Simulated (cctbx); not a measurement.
**Which space group?**

Cell: a = 7.7700 Å, b = 7.7850 Å, c = 7.9770 Å, α = 101.66°, β = 102.98°, γ = 103.81°. Expected content of the cell: Cr1 K3 Cl6.

Simulated single-crystal data (cctbx): Mo Kα, λ = 0.71073 Å, to d = 0.77 Å, 95 % of the full sphere, strongest reflection 5000 counts, noise from counting, a 6 % proportional error and a noise floor of 4 counts (s.d.); no absorption.

A first pass over the reflections prints:

```text
3824 reflections to d = 0.770 A
centring   violations  <I/sigma> of those
    A       1126 of  1916      5.8
    B       1136 of  1916      5.9
    C       1124 of  1930      5.8
    I       1238 of  1896      6.5
    R       1592 of  2550      6.3
    F       1693 of  2881      5.9
Laue class    unique    Rint  (classes that these axes allow; Friedel mates merged)
P -1             2006   0.056
space group    extra absences  I>4sigma  <I/sigma>
P 1                     0          0         -  acentric
P -1                    0          0         -  centric
Wilson B = 1.62 A^2   <|E^2-1|> = 0.914 (0.968 centric, 0.736 acentric)   E^2>4: 4.0 %
shell (A)         n   <I/sigma>
 7.48 - 1.54    249     11.1
 1.54 - 1.22    257     10.5
 1.22 - 1.07    255      8.1
 1.07 - 0.97    242      8.7
 0.97 - 0.90    255      7.8
 0.90 - 0.85    256      6.3
 0.85 - 0.81    247      5.5
 0.81 - 0.77    245      5.6
```

**Question.** What are the lattice type, the Laue class and the likely space group?

Every centring test has many violations, so the lattice is primitive.

Only P -1 fits these axes (Rint 0.056); a search for a hidden higher lattice was not made.

2 settings pass the absence test. No glide or screw absences show, which leaves P 1 and P -1.

⟨|E²−1|⟩ = 0.914 leans to a centrosymmetric structure. The Wilson B of 1.62 Å² means U ≈ 0.0205 Å².

The true group is P-1 (no. 2), Laue class -1, centrosymmetric. The tables only narrow the choice to the tied entries; cell content, site symmetry and trial solutions must settle it.

This is a model crystal, built by substitution and not relaxed, with assumed displacement parameters.

Run time: 0.24 s on 1 thread of Arm Neoverse V2, shared host (cctbx, space-group search, K3CrCl6).

[Logs are printed without paths, hosts, clocks, repeated set-up lines and the standing remarks that a program may print on its own settings, such as how far it seeks lower states.]
